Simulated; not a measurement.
# Au(111) with 4 layers of random Au-Ta, 2x2: scattering by chemical disorder, part 2 of 2

Aim: the residual resistivity of a random alloy, from Au(111) with 4 layers of random Au-Ta, 2x2 and longer regions.

unnamed code; plane-wave DFT, PBE, PAW files; ballistic transport by layer matching (Landauer), zero bias; PAW set soft_1.

So far. Step 3 (With 8 alloy layers): Over the solved energies the transmission per spin lies between 0.695 and 0.749, out of 3.21 channels of the lead on average (up to 3.21).

## Step 4: With 12 alloy layers

In 12 layers a share of 0.25 of the sites is given to Ta at random. A fresh draw is used; the growth of the resistance with length is what counts.

System of this step: Au(111) with 12 layers of random Au-Ta, 2x2. The cell holds 72 atoms: 60 Au and 12 Ta. Cell: a = 5.768 Å, b = 5.768 Å, c = 42.382 Å, α = 90.0°, β = 90.0°, γ = 120.0°. It derives from Au. Regions: lead, 24 atoms (24 Au); scattering region, 48 atoms (36 Au and 12 Ta). The structure is stacked along c, and the current runs across the ab planes.

File input.yaml:

```yaml
crystal:
  lattice:
    - [5.7675164607, 0.0, 0.0]
    - [-2.8837582304, 4.9948157718, 0.0]
    - [0.0, 0.0, 42.3824172358]
  atoms:
    - { symbol: Au, position: [0.0, 0.0, 0.0277777778] }
    - { symbol: Au, position: [0.0, 0.5, 0.0277777778] }
    - { symbol: Au, position: [0.5, 0.0, 0.0277777778] }
    - { symbol: Au, position: [0.5, 0.5, 0.0277777778] }
    - { symbol: Au, position: [0.1666666667, 0.3333333333, 0.0833333333] }
    - { symbol: Au, position: [0.1666666667, 0.8333333333, 0.0833333333] }
    - { symbol: Au, position: [0.6666666667, 0.3333333333, 0.0833333333] }
    - { symbol: Au, position: [0.6666666667, 0.8333333333, 0.0833333333] }
    - { symbol: Au, position: [0.3333333333, 0.1666666667, 0.1388888889] }
    - { symbol: Au, position: [0.3333333333, 0.6666666667, 0.1388888889] }
    - { symbol: Au, position: [0.8333333333, 0.1666666667, 0.1388888889] }
    - { symbol: Au, position: [0.8333333333, 0.6666666667, 0.1388888889] }
    - { symbol: Au, position: [0.0, 0.0, 0.1944444444] }
    - { symbol: Au, position: [0.0, 0.5, 0.1944444444] }
    - { symbol: Au, position: [0.5, 0.0, 0.1944444444] }
    - { symbol: Au, position: [0.5, 0.5, 0.1944444444] }
    - { symbol: Au, position: [0.1666666667, 0.3333333333, 0.25] }
    - { symbol: Au, position: [0.1666666667, 0.8333333333, 0.25] }
    - { symbol: Ta, position: [0.6666666667, 0.3333333333, 0.25] }
    - { symbol: Au, position: [0.6666666667, 0.8333333333, 0.25] }
    - { symbol: Ta, position: [0.3333333333, 0.1666666667, 0.3055555556] }
    - { symbol: Ta, position: [0.3333333333, 0.6666666667, 0.3055555556] }
    - { symbol: Au, position: [0.8333333333, 0.1666666667, 0.3055555556] }
    - { symbol: Au, position: [0.8333333333, 0.6666666667, 0.3055555556] }
    - { symbol: Au, position: [0.0, 0.0, 0.3611111111] }
    - { symbol: Ta, position: [0.0, 0.5, 0.3611111111] }
    - { symbol: Au, position: [0.5, 0.0, 0.3611111111] }
    - { symbol: Au, position: [0.5, 0.5, 0.3611111111] }
    - { symbol: Ta, position: [0.1666666667, 0.3333333333, 0.4166666667] }
    - { symbol: Au, position: [0.1666666667, 0.8333333333, 0.4166666667] }
    - { symbol: Ta, position: [0.6666666667, 0.3333333333, 0.4166666667] }
    - { symbol: Au, position: [0.6666666667, 0.8333333333, 0.4166666667] }
    - { symbol: Au, position: [0.3333333333, 0.1666666667, 0.4722222222] }
    - { symbol: Au, position: [0.3333333333, 0.6666666667, 0.4722222222] }
    - { symbol: Ta, position: [0.8333333333, 0.1666666667, 0.4722222222] }
    - { symbol: Au, position: [0.8333333333, 0.6666666667, 0.4722222222] }
    - { symbol: Au, position: [0.0, 0.0, 0.5277777778] }
    - { symbol: Au, position: [0.0, 0.5, 0.5277777778] }
    - { symbol: Au, position: [0.5, 0.0, 0.5277777778] }
    - { symbol: Au, position: [0.5, 0.5, 0.5277777778] }
    - { symbol: Au, position: [0.1666666667, 0.3333333333, 0.5833333333] }
    - { symbol: Au, position: [0.1666666667, 0.8333333333, 0.5833333333] }
    - { symbol: Au, position: [0.6666666667, 0.3333333333, 0.5833333333] }
    - { symbol: Au, position: [0.6666666667, 0.8333333333, 0.5833333333] }
    - { symbol: Ta, position: [0.3333333333, 0.1666666667, 0.6388888889] }
    - { symbol: Au, position: [0.3333333333, 0.6666666667, 0.6388888889] }
    - { symbol: Ta, position: [0.8333333333, 0.1666666667, 0.6388888889] }
    - { symbol: Au, position: [0.8333333333, 0.6666666667, 0.6388888889] }
    - { symbol: Au, position: [0.0, 0.0, 0.6944444444] }
    - { symbol: Ta, position: [0.0, 0.5, 0.6944444444] }
    - { symbol: Au, position: [0.5, 0.0, 0.6944444444] }
    - { symbol: Ta, position: [0.5, 0.5, 0.6944444444] }
    - { symbol: Au, position: [0.1666666667, 0.3333333333, 0.75] }
    - { symbol: Au, position: [0.1666666667, 0.8333333333, 0.75] }
    - { symbol: Au, position: [0.6666666667, 0.3333333333, 0.75] }
    - { symbol: Ta, position: [0.6666666667, 0.8333333333, 0.75] }
    - { symbol: Au, position: [0.3333333333, 0.1666666667, 0.8055555556] }
    - { symbol: Au, position: [0.3333333333, 0.6666666667, 0.8055555556] }
    - { symbol: Au, position: [0.8333333333, 0.1666666667, 0.8055555556] }
    - { symbol: Au, position: [0.8333333333, 0.6666666667, 0.8055555556] }
    - { symbol: Au, position: [0.0, 0.0, 0.8611111111] }
    - { symbol: Au, position: [0.0, 0.5, 0.8611111111] }
    - { symbol: Au, position: [0.5, 0.0, 0.8611111111] }
    - { symbol: Au, position: [0.5, 0.5, 0.8611111111] }
    - { symbol: Au, position: [0.1666666667, 0.3333333333, 0.9166666667] }
    - { symbol: Au, position: [0.1666666667, 0.8333333333, 0.9166666667] }
    - { symbol: Au, position: [0.6666666667, 0.3333333333, 0.9166666667] }
    - { symbol: Au, position: [0.6666666667, 0.8333333333, 0.9166666667] }
    - { symbol: Au, position: [0.3333333333, 0.1666666667, 0.9722222222] }
    - { symbol: Au, position: [0.3333333333, 0.6666666667, 0.9722222222] }
    - { symbol: Au, position: [0.8333333333, 0.1666666667, 0.9722222222] }
    - { symbol: Au, position: [0.8333333333, 0.6666666667, 0.9722222222] }
kpoints:
  mp_grid: { grid: [5, 5, 1] }
hamiltonian:
  xc: pbe
  pseudopotentials: { kind: paw, paw: { folder: soft_1 } }
scf:
  occupations: { method: fermi_dirac, width: 0.1 }
output:
  transmission:
    leads: [[0, 4]]
    kmesh: [10, 10]
    e_range: [-0.05, 0.05]
    de: 0.05
  write_potential: true
  write_density: true
  volumetric_format: npy
```

Started as:

```bash
$ dft run input.yaml --threads 4 --pin off --max-ram 15360MiB --backend cpu --events-out ev --progress --plain --runs-dir out
```

Numbers of over 12 decimals in the logs are rounded to 6 here.

Output:

```text
[...]
Crystal: 72 atoms, lattice volume = 1220.939 Å³
Basis set: ecut = 420 eV, 23937 PW (Γ)
Bands: 778, of which v1, the nominal top of the filled ones, is band 648 counted from 1 (647 counted from 0)
Symmetry: 1 space group operations
[...]
k-points: 13 of 25 (time reversal used)
[...]
SCF iter   1: F=—  HF=-908525.454149 eV  |F-HF|=—  |Δ(HF+E_count)|=         —  Δρ=2.67e-1  dr2=1.02e4  ethr=3.10e-3  ⟨swp⟩=4.1  Hψ=29707  notcnv=0  defer=585
[...]
SCF iter  15: F=-908268.039065 eV  HF=-908268.039065 eV  |F-HF|=4.56e-8  |Δ(HF+E_count)|=   1.65e-8  Δρ=3.57e-7  dr2=4.62e-8  ethr=7.72e-12  ⟨swp⟩=10.1  Hψ=37013  notcnv=0
SCF 1 converged in 15 iterations: F = -908268.039065 eV  dr2 = 4.62e-8
[...]
transmission: 318 of 3172 steps passed
transmission: 636 of 3172 steps passed
[...]
transmission: 3172 of 3172 steps passed
SCF converged after 15 iterations
Free energy (F): -908268.039065 eV
[...]
Internal energy: -908266.672727 eV  (E = F + TS)
E sigma→0 (E₀):  -908267.355896 eV
Entropy (-TS):   -1.366339 eV (-18.977 meV/atom)
Fermi energy:    20.903817 eV
[...]
--- Band table (eV; the first three rows and the last of 13) ---
  k-point 0: bands = [... 644 lower, 20.9058, 20.9466, 21.0185, 21.0336, 21.0704, 21.1984, 21.2172, 21.2825, ... 126 higher]
  k-point 1: bands = [... 644 lower, 20.7482, 20.7609, 20.8206, 20.8465, 20.8856, 20.9051, 20.9595, 20.9794, ... 126 higher]
  k-point 2: bands = [... 644 lower, 20.6457, 20.6694, 20.6923, 20.7124, 20.7652, 20.7899, 20.8270, 20.9176, ... 126 higher]
  k-point 12: bands = [... 644 lower, 20.7580, 20.8371, 20.8717, 20.9565, 20.9984, 21.0585, 21.0863, 21.1719, ... 126 higher]
--- Transmission ---
  basis      : 253 plane waves across, 61 finite elements along
  points     : 52, standing for a mesh of 10 x 10
[...]
channels       : 3.210000e0 a spin
[...]
junction   : crystal 0 to crystal 0, 0.70 to 40.73 Å
    transmission   : 6.234787e-1 a spin
[...]
```

Elapsed: 44 min, on 4 threads of Arm Neoverse V1, shared host; peak memory 9.4 GiB.

This step gave:

- free energy: -908268.0391 eV
- energy at zero smearing: -908267.3559 eV
- Fermi energy: 20.90 eV
- transmission per spin nearest the Fermi level: 0.6235
- step of the lead's potential: 13.8 meV

Per spin. The transmission, zone mean by energy, zero at the Fermi level:

```tsv
energy (eV)	transmission, zone mean
-0.0500	0.568
0.0000	0.623
0.0500	0.608
```

Over the solved energies the transmission per spin lies between 0.568 and 0.623, out of 3.20 channels of the lead on average (up to 3.21).

## Step 5: The fit

This step: plane-wave DFT, PBE, PAW files; ballistic transport by layer matching (Landauer), zero bias; residual resistivity from the slope of the area resistance, atoms on the host's lattice; PAW set soft_1.

This step gave:

- resistivity: 93.32 µΩ cm
- intercept: 2.357 fΩ m²
- scatter about the fit: 0.05890 fΩ m²

Resistance, by row:

```tsv
run	length (Å)	T	channels N	RA (fΩ m²)
n4	9.418	0.8373	3.197	3.277
n8	18.84	0.7164	3.21	4.031
n12	28.25	0.5998	3.197	5.035
```

Table of area resistance by length of the alloy:

```tsv
length of the alloy (Å)	area resistance (fΩ m²)
9.42	3.28
18.84	4.03
28.25	5.04
```

The area resistance goes from 3.3 to 5.0 fΩ m² between 9.4 and 28.3 Å, a slope of 93 µΩ cm.

By hand from the end points: (5.035 − 3.277) fΩ m² / (28.25 − 9.42) Å = 93 µΩ cm, since 1 fΩ m² per Å is 1000 µΩ cm.

## Step 6: Summary of results

```json
{"resistivity from the slope": "93.3 µΩ cm", "area resistance over 9.42 Å": "3.28 fΩ m²", "area resistance over 18.8 Å": "4.03 fΩ m²", "area resistance over 28.3 Å": "5.04 fΩ m²"}
```

In words: The slope gives 93 µΩ cm. The points scatter by 0.059 fΩ m² about the line, with one random draw a length in a 2x2 cell, so the slope is a rough value. Read with a model of isotropic scattering on a spherical Fermi surface and the lead's 0.86×10¹⁵ S/m², this slope means a mean free path near 9.4 Å; over these lengths the model's slope is within 3 % of its bulk resistivity. The atoms sit on the host's lattice, so scattering by size misfit is left out. Spin-orbit coupling is left out, which matters for Au and Ta. A lead's potential steps by up to 40 meV from period to period, which the log calls too much, so longer leads could move the result.

[Logs are printed without paths, hosts, clocks, repeated set-up lines and the standing remarks that a program may print on its own settings, such as how far it seeks lower states.]

[Hosts, paths, dates, database ids (printed as entryN), source tags and the programs' standing remarks are cut or masked in the printed files.]
